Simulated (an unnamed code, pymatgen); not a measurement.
## Powder indexing, worked

A single-phase powder gives the lines below with neutrons of λ = 2.52 Å. It contains Pb, Y and V. Its calculated density is 8.37 g/cm³.

The pattern is calculated, not measured: kinematic powder neutron diffraction, constant wavelength, bound coherent scattering lengths of natural elements, Lorentz factor 1/(sin² θ cos θ), nuclear scattering alone (pymatgen; no thermal factor). Listed are lines of intensity 0.5 or more between 5° and 90°.

2θ in degrees (relative intensity): 27.792 (15), 32.420 (3.7), 37.263 (45), 40.673 (35), 46.016 (0.8), 52.945 (47), 55.045 (9.3), 57.412 (100), 60.638 (90), 61.043 (84), 67.879 (24), 70.164 (42), 77.057 (5.4), 79.428 (1.8), 79.711 (5.3), 81.526 (27), 82.241 (3.5), 85.927 (8.6), 88.064 (0.7)

**Task.** Index the lines, give the cell and say what the absences tell of the space group.

The lines index on orthorhombic axes, where 1/d² = h²/a² + k²/b² + l²/c². Least squares over the listed lines gives 1/a² = 0.052018, 1/b² = 0.024057 and 1/c² = 0.012272 Å⁻².

| 2θ (°) | 1/d² obs | hkl | 1/d² calc |
| --- | --- | --- | --- |
| 27.792 | 0.03633 | 011 | 0.03633 |
| 32.420 | 0.04909 | 002 | 0.04909 |
| 37.263 | 0.06429 | 101 | 0.06429 |
| 40.673 | 0.07608 | 110 | 0.07608 |
| 46.016 | 0.09623 | 020 | 0.09623 |
| 52.945 | 0.12516 | 112 | 0.12516 |
| 55.045 | 0.13450 | 013 | 0.13450 |
| 57.412 | 0.14532 | 022 | 0.14531 |
| 60.638 | 0.16052 | 121 | 0.16052 |
| 61.043 | 0.16246 | 103 | 0.16246 |
| 67.879 | 0.19635 | 004 | 0.19635 |
| 70.164 | 0.20807 | 200 | 0.20807 |
| 77.057 | 0.24440 | 211 | 0.24440 |
| 79.428 | 0.25716 | 202 | 0.25716 |
| 79.711 | 0.25869 | 123 | 0.25869 |
| 81.526 | 0.26853 | 130 | 0.26853 |
| 82.241 | 0.27242 | 114 | 0.27242 |
| 85.927 | 0.29257 | 024 | 0.29257 |
| 88.064 | 0.30430 | 220 | 0.30430 |

Cell: a = 4.3845 Å, b = 6.4473 Å, c = 9.0271 Å; volume 255.2 Å³. The axes may be named in another order, which changes the symbols below.

All indices obey h+k+l=2n, so the lattice is body-centred (I). The space group sets no further condition on zones or rows. Absences alone leave I222, I2_12_12_1, I2mm, Im2m, Imm2 and Immm; intensities must choose among them.

The cell's mass is ρV/1.6605 = 1286 u, which 2 × Y2VPb2 (643.15 u each) matches.

Structure used (Y2VPb2, Immm (no. 71)):

| site | atom | x | y | z |
| --- | --- | --- | --- | --- |
| 4h | Pb | 1/2 | 0.7352 | 0 |
| 4j | Y | 0 | 1/2 | 0.2053 |
| 2a | V | 0 | 0 | 0 |

A made-up structure: cell and coordinates come from a PBEsol relaxation of a made-up starting structure.

What the underlying runs cost (Y2VPb2), all on 4 threads of Intel Xeon Platinum 8259CL at 2.50GHz (Skylake/Cascade Lake), shared host:

| program | run | level | atoms | k-mesh | cutoff | wall time |
| --- | --- | --- | --- | --- | --- | --- |
| pymatgen | neutron powder pattern | – | – | – | – | 1.7 s |
| unnamed code | cell relaxation | PBEsol, spin-polarised | 5 | 7×7×7 | 420 eV | 70 s |

[A formula made up here can match a known compound.]
